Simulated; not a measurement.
# BaO (001) on SrMoO3(001): work function and capacitance, part 2 of 5

Wanted: Δφ, ε and EOT of BaO (001) on SrMoO3(001).

Plane-wave DFT, PBE, built-in PAW.

So far, work function, upper face (eV): step 2 (the bare metal) 2.87.

## (3) Film on the metal, relaxed, 17 atoms, units 1

System of this step: 1 unit of BaO (001) on SrMoO3(001). The cell holds 17 atoms: 3 Sr, 10 O, 3 Mo and 1 Ba. Its edges and angles: a = 3.917 Å, b = 3.917 Å, c = 30.342 Å, α = 90.0°, β = 90.0°, γ = 90.0°. Regions: metal, 15 atoms (3 Sr, 9 O and 3 Mo); film, 2 atoms (1 Ba and 1 O). Vacuum lies along c.

The structure is relaxed first, because levels and dipoles at a surface follow the positions of the outer atoms.

File input.yaml:

```yaml
crystal:
  lattice:
    - [3.91737157, 0.0, 0.0]
    - [0.0, 3.91737157, 0.0]
    - [0.0, 0.0, 30.3415284028]
  atoms:
    - { symbol: Sr, position: [0.0, 0.0, 0.2966231589] }
    - { symbol: O, position: [0.5, 0.5, 0.2966231589] }
    - { symbol: Mo, position: [0.5, 0.5, 0.3627472398] }
    - { symbol: O, position: [0.0, 0.5, 0.3627472398] }
    - { symbol: O, position: [0.5, 0.0, 0.3627472398] }
    - { symbol: Sr, position: [0.0, 0.0, 0.4288713208] }
    - { symbol: O, position: [0.5, 0.5, 0.4288713208] }
    - { symbol: Mo, position: [0.5, 0.5, 0.4949954018] }
    - { symbol: O, position: [0.0, 0.5, 0.4949954018] }
    - { symbol: O, position: [0.5, 0.0, 0.4949954018] }
    - { symbol: Sr, position: [0.0, 0.0, 0.5611194827] }
    - { symbol: O, position: [0.5, 0.5, 0.5611194827] }
    - { symbol: Mo, position: [0.5, 0.5, 0.6272435637] }
    - { symbol: O, position: [0.0, 0.5, 0.6272435637] }
    - { symbol: O, position: [0.5, 0.0, 0.6272435637] }
    - { symbol: Ba, position: [0.0, 0.0, 0.7033768411] }
    - { symbol: O, position: [0.5, 0.5, 0.7033768411] }
kpoints:
  mp_grid: { grid: [10, 10, 1] }
hamiltonian:
  xc: pbe
scf:
  occupations: { method: fermi_dirac, width: 0.1 }
  convergence: { dr2_threshold: 1.0e-09 }
efield:
  axis: 3
  dipole_correction: true
  ramp_position: 0.97
  ramp_width: 0.06
relax:
  f_tol: 0.01
  max_steps: 90
  constraints: [{ sites: [0, 1, 2, 3, 4, 5, 6] }]
output:
  write_potential: true
  write_density: true
  volumetric_format: npy
```

On the command line:

```console
$ dft run input.yaml --threads 4 --pin off --max-ram 12288MiB --backend cpu --events-out ev --progress --plain --runs-dir out
```

Numbers of over 12 decimals in the logs are rounded to 6 here.

What it wrote:

```text
[...]
Crystal: 17 atoms, lattice volume = 465.615 Å³
Basis set: ecut = 420 eV, 9197 PW (Γ), exchange–correlation on 54×54×432 points (8 copies of the dense FFT grid, shifted against one another)
Bands: 88, of which v1, the nominal top of the filled ones, is band 71 counted from 1 (70 counted from 0)
Symmetry: 8 space group operations
[...]
k-points: 21 of 100
[...]
SCF iter   1: F=—  HF=-37139.638757 eV  |F-HF|=—  |Δ(HF+E_count)|=         —  Δρ=3.65e-3  dr2=1.66e-1  ethr=1.77e-3  p=0.040 e·Å  D=1.55e-2 V/Å  ΔV_dip=-0.47 eV  dr2_dipole=1.52e-2  V_vac-E_F(+/−)=1.46/1.93 eV  ⟨swp⟩=13.0  Hψ=10847  notcnv=0  defer=3
[...]
SCF iter  12: F=-37139.641333 eV  HF=-37139.641333 eV  |F-HF|=9.46e-11  |Δ(HF+E_count)|=  2.84e-10  Δρ=1.40e-7  dr2=3.37e-10  ethr=1.00e-12  p=0.053 e·Å  D=2.07e-2 V/Å  ΔV_dip=-0.63 eV  dr2_dipole=2.73e-10  V_vac-E_F(+/−)=1.47/2.10 eV  ⟨swp⟩=9.5  Hψ=12196  notcnv=0
[...]
SCF 1 converged in 12 iterations: F = -37139.641333 eV  dr2 = 3.37e-10
[...]
relax step   1: F+E_penalty+E_count = -37139.64133328 eV  Δ(F+E_penalty+E_count) = +0.000e0 eV  max|allowed force component| = 1.475e0 eV/Å  Δτ_max = 0.0000 Å  (12 SCF iters, accepted)
[...]
SCF iter  14: F=-37139.813308 eV  HF=-37139.813308 eV  |F-HF|=2.18e-10  |Δ(HF+E_count)|=  3.49e-10  Δρ=1.40e-7  dr2=1.39e-10  ethr=1.00e-12  p=0.073 e·Å  D=2.84e-2 V/Å  ΔV_dip=-0.86 eV  dr2_dipole=1.81e-11  V_vac-E_F(+/−)=1.24/2.10 eV  ⟨swp⟩=9.3  Hψ=11905  notcnv=0
[...]
SCF 2 converged in 14 iterations: F = -37139.813308 eV  dr2 = 1.39e-10
relax step   2: F+E_penalty+E_count = -37139.81330771 eV  Δ(F+E_penalty+E_count) = -1.720e-1 eV  max|allowed force component| = 9.655e-1 eV/Å  Δτ_max = 0.1974 Å  (14 SCF iters, accepted)
[...]
SCF iter  14: F=-37139.824165 eV  HF=-37139.824165 eV  |F-HF|=5.02e-10  |Δ(HF+E_count)|=   2.64e-9  Δρ=1.88e-7  dr2=2.35e-10  ethr=1.00e-12  p=0.005 e·Å  D=1.87e-3 V/Å  ΔV_dip=-0.06 eV  dr2_dipole=3.54e-11  V_vac-E_F(+/−)=2.04/2.10 eV  ⟨swp⟩=9.5  Hψ=12172  notcnv=0
[...]
SCF 3 converged in 14 iterations: F = -37139.824165 eV  dr2 = 2.35e-10
relax step   3: F+E_penalty+E_count = -37139.82416523 eV  Δ(F+E_penalty+E_count) = -1.086e-2 eV  max|allowed force component| = 9.489e-1 eV/Å  Δτ_max = 0.1646 Å  (14 SCF iters, accepted)
[...]
relax step   4: F+E_penalty+E_count = -37139.86258089 eV  Δ(F+E_penalty+E_count) = -3.842e-2 eV  max|allowed force component| = 3.827e-2 eV/Å  Δτ_max = 0.0765 Å  (13 SCF iters, accepted)
[...]
relax step   5: F+E_penalty+E_count = -37139.86278122 eV  Δ(F+E_penalty+E_count) = -2.003e-4 eV  max|allowed force component| = 2.380e-2 eV/Å  Δτ_max = 0.0096 Å  (11 SCF iters, accepted)
SCF iter   1: F=—  HF=-37139.859627 eV  |F-HF|=—  |Δ(HF+E_count)|=         —  Δρ=8.52e-5  dr2=7.89e-5  ethr=3.56e-6  p=0.032 e·Å  D=1.26e-2 V/Å  ΔV_dip=-0.38 eV  dr2_dipole=1.39e-5  V_vac-E_F(+/−)=1.72/2.10 eV  ⟨swp⟩=1.8  Hψ=2557  notcnv=0  defer=27
[...]
SCF iter   8: F=-37139.862794 eV  HF=-37139.862794 eV  |F-HF|=1.89e-10  |Δ(HF+E_count)|=  8.73e-10  Δρ=2.17e-7  dr2=7.76e-10  ethr=1.00e-12  p=0.032 e·Å  D=1.25e-2 V/Å  ΔV_dip=-0.38 eV  dr2_dipole=6.93e-11  V_vac-E_F(+/−)=1.72/2.10 eV  ⟨swp⟩=9.3  Hψ=11946  notcnv=0
[...]
SCF 6 converged in 8 iterations: F = -37139.862794 eV  dr2 = 7.76e-10
relax step   6: F+E_penalty+E_count = -37139.86279391 eV  Δ(F+E_penalty+E_count) = -1.269e-5 eV  max|allowed force component| = 9.651e-3 eV/Å  Δτ_max = 0.0020 Å  (8 SCF iters, accepted)
NSCF: frozen V_eff on 21 k-points
[...]
SCF converged after 8 iterations
Free energy (F): -37139.862794 eV
[...]
Internal energy: -37139.619908 eV  (E = F + TS)
E sigma→0 (E₀):  -37139.741351 eV
Entropy (-TS):   -0.242886 eV (-14.287 meV/atom)
Fermi energy:    5.766149 eV
Dipole field:    D = 0.012519 V/Å  (p = 0.032214 e·Å, saw-weighted, corrected)
Work function:   Φ+ = 1.7196 eV   Φ− = 2.1002 eV
[...]
--- Forces (eV/Å), atoms counted from 1 ---
  atom   1  Sr     0.00000000    -0.00000000     0.62241126
  atom   2  O     -0.00000000    -0.00000000    -0.83837337
  atom   3  Mo    -0.00000000    -0.00000000    -0.23727250
  atom   4  O     -0.00000000    -0.00000000    -0.04142066
  atom   5  O     -0.00000000     0.00000000    -0.04142066
  atom   6  Sr     0.00000000     0.00000000     0.05074472
  atom   7  O      0.00000000     0.00000000     0.48208195
  atom   8  Mo     0.00000000     0.00000000     0.00200811
  atom   9  O     -0.00000000     0.00000000     0.00555324
  atom  10  O      0.00000000    -0.00000000     0.00555324
  atom  11  Sr    -0.00000000    -0.00000000    -0.00895309
  atom  12  O     -0.00000000    -0.00000000    -0.00965089
  atom  13  Mo     0.00000000    -0.00000000     0.00735136
  atom  14  O     -0.00000000    -0.00000000     0.00096644
  atom  15  O      0.00000000     0.00000000     0.00096644
  atom  16  Ba    -0.00000000     0.00000000    -0.00151086
  atom  17  O      0.00000000     0.00000000     0.00093769
  max |Σ_I F_I| component: 2.76e-5 eV/Å
--- Band table (eV; the first three rows and the last of 21) ---
  k-point 0: bands = [... 67 lower, 2.2971, 3.7933, 3.8811, 3.9481, 4.3616, 4.3616, 5.2575, 5.2575, ... 13 higher]
  k-point 1: bands = [... 67 lower, 2.3387, 4.1319, 4.1939, 4.2629, 4.3845, 4.5270, 5.2658, 5.3080, ... 13 higher]
  k-point 2: bands = [... 67 lower, 2.3416, 4.3873, 4.8735, 4.9273, 4.9875, 5.0483, 5.2966, 5.5624, ... 13 higher]
  k-point 20: bands = [... 67 lower, 2.8539, 6.7459, 6.7459, 7.0569, 7.0569, 7.3028, 7.3028, 7.4336, ... 13 higher]
--- Relaxed structure (6 steps of the walk, 6 accepted, 0 SCFs on fresh bases) ---
  F+E_penalty+E_count = -37139.86279391 eV   max|allowed force component| = 9.651e-3 eV/Å
  atoms:
    - { symbol: Sr, position: [0.0, 0.0, 0.2966231589] }
    - { symbol: O, position: [0.500000, 0.500000, 0.2966231589] }
    - { symbol: Mo, position: [0.500000, 0.500000, 0.3627472398] }
    - { symbol: O, position: [0.0, 0.500000, 0.3627472398] }
    - { symbol: O, position: [0.500000, 0.0, 0.3627472398] }
    - { symbol: Sr, position: [0.0, 0.0, 0.4288713208] }
    - { symbol: O, position: [0.500000, 0.500000, 0.4288713208] }
    - { symbol: Mo, position: [0.500000, 0.500000, 0.495134] }
    - { symbol: O, position: [0, 0.500000, 0.495032] }
    - { symbol: O, position: [0.500000, 0, 0.495032] }
    - { symbol: Sr, position: [2.0206573216073e-18, 0, 0.562462] }
    - { symbol: O, position: [0.500000, 0.500000, 0.561475] }
    - { symbol: Mo, position: [0.500000, 0.500000, 0.629677] }
    - { symbol: O, position: [2.5835469989830585e-18, 0.500000, 0.628960] }
    - { symbol: O, position: [0.500000, 0, 0.628960] }
    - { symbol: Ba, position: [-8.5994651945511e-18, 0, 0.697662] }
    - { symbol: O, position: [0.500000, 0.500000, 0.697892] }
```

Run time: 3.4 min. Hardware: 4 threads of Arm Neoverse V1, shared host; peak memory 1.5 GiB; 13 min of CPU time.

The steps of the relaxation:

```tsv
step	energy less that of the first step (eV)	largest force component (eV/Å)
1	0.0000	1.4755
2	-0.1720	0.9655
3	-0.1828	0.9489
4	-0.2212	0.0383
5	-0.2214	0.0238
6	-0.2215	0.0097
```

Forces are held to the 8 operations that the run works with; a distortion that breaks them can't arise in this run.

The atoms that moved most (Å):

```tsv
atom	dx	dy	dz	length
Ba16	0.000	0.000	-0.173	0.173
O17	0.000	0.000	-0.166	0.166
Mo13	0.000	0.000	0.074	0.074
O14	0.000	0.000	0.052	0.052
O15	0.000	0.000	0.052	0.052
Sr11	0.000	0.000	0.041	0.041
O12	0.000	0.000	0.011	0.011
```

This step gave:

```
energy at zero smearing        : -37139.7414 eV
work function, upper face      : 1.720 eV
work function, lower face      : 2.100 eV
dipole along the normal        : 0.03221 e·Å
step between the vacuum levels : -0.3806 eV
```

Running mean over 4.013 and then 2.77 Å of the planar mean; the ramp of the sawtooth is left out. Table of electron's electrostatic potential energy less the Fermi level by z:

z (Å), electron's electrostatic potential energy less the Fermi level (eV) and a bar from the least value:
```
      3.5        2.0 ##############################
      4.0        2.0 ##############################
      4.5        1.9 ##############################
      5.0        1.8 #############################
      5.5        1.5 #############################
      6.0        0.7 ###########################
      6.5       -0.3 ########################
      7.0       -1.5 #####################
      7.5       -2.8 ##################
      8.0       -4.4 ##############
      8.5       -6.0 ##########
      9.0       -7.3 #######
      9.5       -8.3 #####
     10.0       -9.3 ##
     10.5       -9.9 #
     11.0      -10.2 
     11.5      -10.2 
     12.0      -10.2 
     12.5      -10.2 
     13.0      -10.2 
     13.5      -10.2 
     14.0      -10.2 
     14.5      -10.1 
     15.0      -10.1 
     15.5      -10.1 
     16.0      -10.0 #
     16.5      -10.0 #
     17.0      -10.0 #
     17.5      -10.0 #
     18.0       -9.9 #
     18.5       -9.8 #
     19.0       -9.6 #
     19.5       -9.4 ##
     20.0       -8.7 ####
     20.5       -7.8 ######
     21.0       -6.8 ########
     21.5       -5.7 ###########
     22.0       -4.4 ##############
     22.5       -2.9 ##################
     23.0       -1.7 #####################
     23.5       -0.7 #######################
     24.0        0.2 #########################
     24.5        0.9 ###########################
     25.0        1.3 ############################
     25.5        1.5 #############################
     26.0        1.6 #############################
     26.5        1.6 #############################
     27.0        1.7 #############################
```

The relaxation took 6 steps and lowered the energy by 0.22 eV; the largest force on the free atoms ends at 0.0097 eV/Å.

The work function is now 1.72 eV, -1.15 eV from the bare metal.

## (4) Single point, 17 atoms, units 1, field 0.1 V/Å

A sawtooth potential applies the field, turning back in the middle of the vacuum. With the dipole correction the typed value is the field outside the slab. The induced dipole is small, so the SCF threshold is tight.

File input.yaml:

```yaml
crystal:
  lattice:
    - [3.91737157, 0.0, 0.0]
    - [0.0, 3.91737157, 0.0]
    - [0.0, 0.0, 30.3415284028]
  atoms:
    - { symbol: Sr, position: [0.0, 0.0, 0.2966231589] }
    - { symbol: O, position: [0.5, 0.5, 0.2966231589] }
    - { symbol: Mo, position: [0.5, 0.5, 0.3627472398] }
    - { symbol: O, position: [0.0, 0.5, 0.3627472398] }
    - { symbol: O, position: [0.5, 0.0, 0.3627472398] }
    - { symbol: Sr, position: [0.0, 0.0, 0.4288713208] }
    - { symbol: O, position: [0.5, 0.5, 0.4288713208] }
    - { symbol: Mo, position: [0.5, 0.5, 0.4951344625] }
    - { symbol: O, position: [0.0, 0.5, 0.4950322912] }
    - { symbol: O, position: [0.5, 0.0, 0.4950322912] }
    - { symbol: Sr, position: [0.0, 0.0, 0.5624622529] }
    - { symbol: O, position: [0.5, 0.5, 0.5614751353] }
    - { symbol: Mo, position: [0.5, 0.5, 0.6296773543] }
    - { symbol: O, position: [0.0, 0.5, 0.6289603862] }
    - { symbol: O, position: [0.5, 0.0, 0.6289603862] }
    - { symbol: Ba, position: [0.0, 0.0, 0.6976623116] }
    - { symbol: O, position: [0.5, 0.5, 0.6978919528] }
kpoints:
  mp_grid: { grid: [10, 10, 1] }
hamiltonian:
  xc: pbe
scf:
  occupations: { method: fermi_dirac, width: 0.1 }
  convergence: { dr2_threshold: 1.0e-10 }
efield:
  axis: 3
  dipole_correction: true
  ramp_position: 0.97
  ramp_width: 0.06
  amplitude: 0.1
output:
  write_potential: true
  write_density: true
  volumetric_format: npy
```

What it wrote:

```text
[...]
Crystal: 17 atoms, lattice volume = 465.615 Å³
Basis set: ecut = 420 eV, 9197 PW (Γ)
Bands: 88, of which v1, the nominal top of the filled ones, is band 71 counted from 1 (70 counted from 0)
Symmetry: 8 space group operations
[...]
k-points: 21 of 100
[...]
SCF iter   1: F=—  HF=-37164.052176 eV  |F-HF|=—  |Δ(HF+E_count)|=         —  Δρ=1.27e-1  dr2=9.56e1  ethr=3.10e-3  p=0.135 e·Å  D=5.26e-2 V/Å  ΔV_dip=-1.60 eV  dr2_dipole=3.49e0  V_vac-E_F(+/−)=6.07/4.89 eV  ⟨swp⟩=12.0  Hψ=10813  notcnv=0
[...]
SCF iter  30: F=-37139.873157 eV  HF=-37139.873157 eV  |F-HF|=1.53e-10  |Δ(HF+E_count)|=  1.46e-10  Δρ=3.37e-8  dr2=3.51e-11  ethr=1.00e-12  p=0.217 e·Å  D=8.42e-2 V/Å  ΔV_dip=-2.56 eV  dr2_dipole=1.44e-11  V_vac-E_F(+/−)=1.96/1.74 eV  ⟨swp⟩=20.1  Hψ=10543  notcnv=0
[...]
SCF 1 converged in 30 iterations: F = -37139.873157 eV  dr2 = 3.51e-11
[...]
SCF converged after 30 iterations
Free energy (F): -37139.873157 eV
[...]
Internal energy: -37139.631394 eV  (E = F + TS)
E sigma→0 (E₀):  -37139.752276 eV
Entropy (-TS):   -0.241762 eV (-14.221 meV/atom)
Fermi energy:    5.777744 eV
Dipole field:    D = 0.084245 V/Å  (p = 0.216775 e·Å, saw-weighted, corrected)
Work function:   not extracted (applied field tilts the vacuum); planar V_es + V_field profile in the machine report
[...]
--- Band table (eV; the first three rows and the last of 21) ---
  k-point 0: bands = [... 67 lower, 2.2981, 3.8049, 3.8926, 3.9595, 4.3726, 4.3726, 5.2682, 5.2682, ... 13 higher]
  k-point 1: bands = [... 67 lower, 2.3383, 4.1435, 4.2054, 4.2742, 4.3955, 4.5382, 5.2766, 5.3186, ... 13 higher]
  k-point 2: bands = [... 67 lower, 2.3413, 4.3985, 4.8851, 4.9389, 4.9985, 5.0596, 5.3075, 5.5729, ... 13 higher]
  k-point 20: bands = [... 67 lower, 2.8494, 6.7576, 6.7576, 7.0677, 7.0677, 7.3134, 7.3134, 7.4455, ... 13 higher]
```

The job ended after 2 min (4 threads; peak memory 1.6 GiB; 7.6 min of CPU time).

In the SCF lines HF is the Harris–Foulkes energy and dr2 the Hartree energy of the density residual, in eV; the loop may stop once dr2 is under the threshold and the program's other checks hold. Hψ counts applications of the Hamiltonian.

This step gave:

```yaml
energy_at_zero_smearing: -37139.7523 eV
dipole_along_the_normal: 0.2168 e·Å
```

The dipole is 0.217 e·Å.

## (5) Single point, 17 atoms, units 1, field -0.1 V/Å

Edit input.yaml of step 4 so:

```diff
@@ -35,3 +35,3 @@
   ramp_width: 0.06
-  amplitude: 0.1
+  amplitude: -0.1
 output:
```

What it wrote:

```text
[...]
Crystal: 17 atoms, lattice volume = 465.615 Å³
Basis set: ecut = 420 eV, 9197 PW (Γ)
Bands: 88, of which v1, the nominal top of the filled ones, is band 71 counted from 1 (70 counted from 0)
Symmetry: 8 space group operations
[...]
k-points: 21 of 100
[...]
SCF iter   1: F=—  HF=-37164.052603 eV  |F-HF|=—  |Δ(HF+E_count)|=         —  Δρ=1.27e-1  dr2=9.53e1  ethr=3.10e-3  p=-0.135 e·Å  D=-5.26e-2 V/Å  ΔV_dip=1.60 eV  dr2_dipole=3.12e0  V_vac-E_F(+/−)=4.89/6.09 eV  ⟨swp⟩=11.8  Hψ=10723  notcnv=0
[...]
SCF iter  24: F=-37139.866761 eV  HF=-37139.866761 eV  |F-HF|=1.96e-10  |Δ(HF+E_count)|=  1.46e-10  Δρ=3.88e-8  dr2=1.32e-11  ethr=1.00e-12  p=-0.153 e·Å  D=-5.95e-2 V/Å  ΔV_dip=1.81 eV  dr2_dipole=1.18e-11  V_vac-E_F(+/−)=1.44/2.43 eV  ⟨swp⟩=21.1  Hψ=10829  notcnv=0
[...]
SCF 1 converged in 24 iterations: F = -37139.866761 eV  dr2 = 1.32e-11
[...]
SCF converged after 24 iterations
Free energy (F): -37139.866761 eV
[...]
Internal energy: -37139.623326 eV  (E = F + TS)
E sigma→0 (E₀):  -37139.745044 eV
Entropy (-TS):   -0.243435 eV (-14.320 meV/atom)
Fermi energy:    5.747237 eV
Dipole field:    D = -0.059500 V/Å  (p = -0.153102 e·Å, saw-weighted, corrected)
Work function:   not extracted (applied field tilts the vacuum); planar V_es + V_field profile in the machine report
[...]
--- Band table (eV; the first three rows and the last of 21) ---
  k-point 0: bands = [... 67 lower, 2.2867, 3.7744, 3.8623, 3.9293, 4.3428, 4.3428, 5.2388, 5.2388, ... 13 higher]
  k-point 1: bands = [... 67 lower, 2.3296, 4.1130, 4.1750, 4.2442, 4.3657, 4.5081, 5.2471, 5.2896, ... 13 higher]
  k-point 2: bands = [... 67 lower, 2.3326, 4.3684, 4.8544, 4.9083, 4.9690, 5.0293, 5.2779, 5.5442, ... 13 higher]
  k-point 20: bands = [... 67 lower, 2.8483, 6.7268, 6.7268, 7.0383, 7.0383, 7.2844, 7.2844, 7.4144, ... 13 higher]
```

Elapsed: 1.7 min, on 4 threads; peak memory 1.6 GiB; 6.6 min of CPU time.

Numbers from this step:

| Quantity | Value |
| --- | --- |
| energy at zero smearing | -37139.7450 eV |
| dipole along the normal | -0.1531 e·Å |

The dipole is -0.153 e·Å.

[end of part 2 of 5]

[Logs are printed without paths, hosts, clocks, repeated set-up lines and the standing remarks that a program may print on its own settings, such as how far it seeks lower states.]

[Hosts, paths, dates, database ids (printed as entryN), source tags and the programs' standing remarks are cut or masked in the printed files.]

[Maps of the electrostatic potential energy from the program leave out the sawtooth potential of an applied field or a dipole correction, so their vacuum need not be flat; planar profiles and work functions include it.]
